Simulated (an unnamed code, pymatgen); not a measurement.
# Li2ScBr4: diffraction from a script

Wanted: positions, intensities and indices of the lines of Li2ScBr4. A made-up structure: cell and coordinates come from a PBE relaxation of a made-up starting structure.

Library: pymatgen 2026.9.24; kinematic powder X-ray diffraction, neutral independent atoms without anomalous dispersion, Lorentz-polarisation factor of an unpolarised beam without monochromator.

## Run 1: Cu Kα (mean) X-rays, λ = 1.54184 Å

File POSCAR:

```
sample
1.0
    4.0425885300     0.0000000000     0.0000000000
   -2.0212942600     3.5009843600     0.0000000000
    0.0000000000     0.0000000000    43.8907002900
Br Sc Li
12 3 6
Direct
0.00000000 0.00000000 0.87066000
0.66666667 0.33333333 0.70201000
0.66666667 0.33333333 0.96465000
0.33333333 0.66666667 0.79601000
0.66666667 0.33333333 0.20399000
0.33333333 0.66666667 0.03535000
0.33333333 0.66666667 0.29799000
0.00000000 0.00000000 0.12934000
0.33333333 0.66666667 0.53732000
0.00000000 0.00000000 0.36868000
0.00000000 0.00000000 0.63132000
0.66666667 0.33333333 0.46268000
0.00000000 0.00000000 0.00000000
0.66666667 0.33333333 0.33333333
0.33333333 0.66666667 0.66666667
0.00000000 0.00000000 0.81072000
0.33333333 0.66666667 0.85595000
0.66666667 0.33333333 0.14405000
0.00000000 0.00000000 0.18928000
0.33333333 0.66666667 0.47738000
0.66666667 0.33333333 0.52262000
```

run.py:

```python
from pymatgen.analysis.diffraction.xrd import XRDCalculator
from pymatgen.core import Structure

s = Structure.from_file("POSCAR")
print(s.composition.formula, "|", len(s), "sites | density %.3f g/cm^3" % s.density)
calc = XRDCalculator(wavelength="CuKa", debye_waller_factors={"Br": 0.77, "Sc": 0.96, "Li": 1.2})
pat = calc.get_pattern(s, two_theta_range=(5, 65))
print("2theta      d       I   hkl x multiplicity")
for tt, d, i, hkls in zip(pat.x, pat.d_hkls, pat.y, pat.hkls):
    if i >= 2:
        print("%7.3f %7.4f %7.2f  " % (tt, d, i) + " ".join("(" + " ".join(map(str, h["hkl"])) + ")x%d" % h["multiplicity"] for h in hkls))
```

```console
$ python run.py
```

```text
Li6 Sc3 Br12 | 21 sites | density 3.035 g/cm^3
2theta      d       I   hkl x multiplicity
  6.041 14.6302   17.50  (0 0 0 3)x2
 12.099  7.3151   36.71  (0 0 0 6)x2
 18.191  4.8767    3.50  (0 0 0 9)x2
 24.335  3.6576   32.09  (0 0 0 12)x2
 25.524  3.4899    3.31  (1 0 -1 1)x12
 26.728  3.3353   88.99  (1 0 -1 4)x12
 27.427  3.2519    2.31  (1 0 -1 5)x12
 30.284  2.9513  100.00  (1 0 -1 8)x12
 34.069  2.6316    2.27  (1 0 -1 11)x12
 36.862  2.4384    3.43  (0 0 0 18)x2
 38.548  2.3355   14.00  (1 0 -1 14)x12
 41.835  2.1593   35.30  (1 0 -1 16)x12
 44.841  2.0213   37.04  (2 -1 -1 0)x6
 46.618  1.9483    5.97  (2 -1 -1 6)x12
 48.988  1.8594    8.48  (1 0 -1 20)x12
 49.865  1.8288    4.02  (0 0 0 24)x2
 51.668  1.7691   21.83  (2 -1 -1 12)x12
 52.816  1.7334   10.62  (1 0 -1 22)x12
 52.971  1.7286   11.86  (2 0 -2 4)x12
 55.068  1.6677   15.84  (2 0 -2 8)x12
 59.393  1.5561    4.69  (2 -1 -1 18)x12
 60.583  1.5284    3.19  (2 0 -2 14)x12
 60.928  1.5206    3.65  (1 0 -1 26)x12
 62.991  1.4756    9.18  (2 0 -2 16)x12
 63.597  1.4630    2.57  (0 0 0 30)x2
```

It took 1.1 s on 4 threads of Intel(R) Xeon(R) 6975P-C (Granite Rapids) (shared host), peak memory 0.18 GiB.

25 lines are printed; the strongest is 018 at 30.28° (d = 2.951 Å).

**Reading.** The cell of run 1 is trigonal, R-3m. All indices obey -h+k+l=3n, so the lattice is rhombohedrally centred (R). The space group sets no further condition on zones or rows. Absences alone leave R3, R-3, R32, R3m and R-3m; intensities must choose among them. pymatgen writes hexagonal indices with four numbers and prints one member of each family of equal d, which need not be the member that the centring allows; its multiplicities count absent members too.

[Logs are printed without paths, hosts, clocks, repeated set-up lines and the standing remarks that a program may print on its own settings, such as how far it seeks lower states.]

[A formula made up here can match a known compound.]
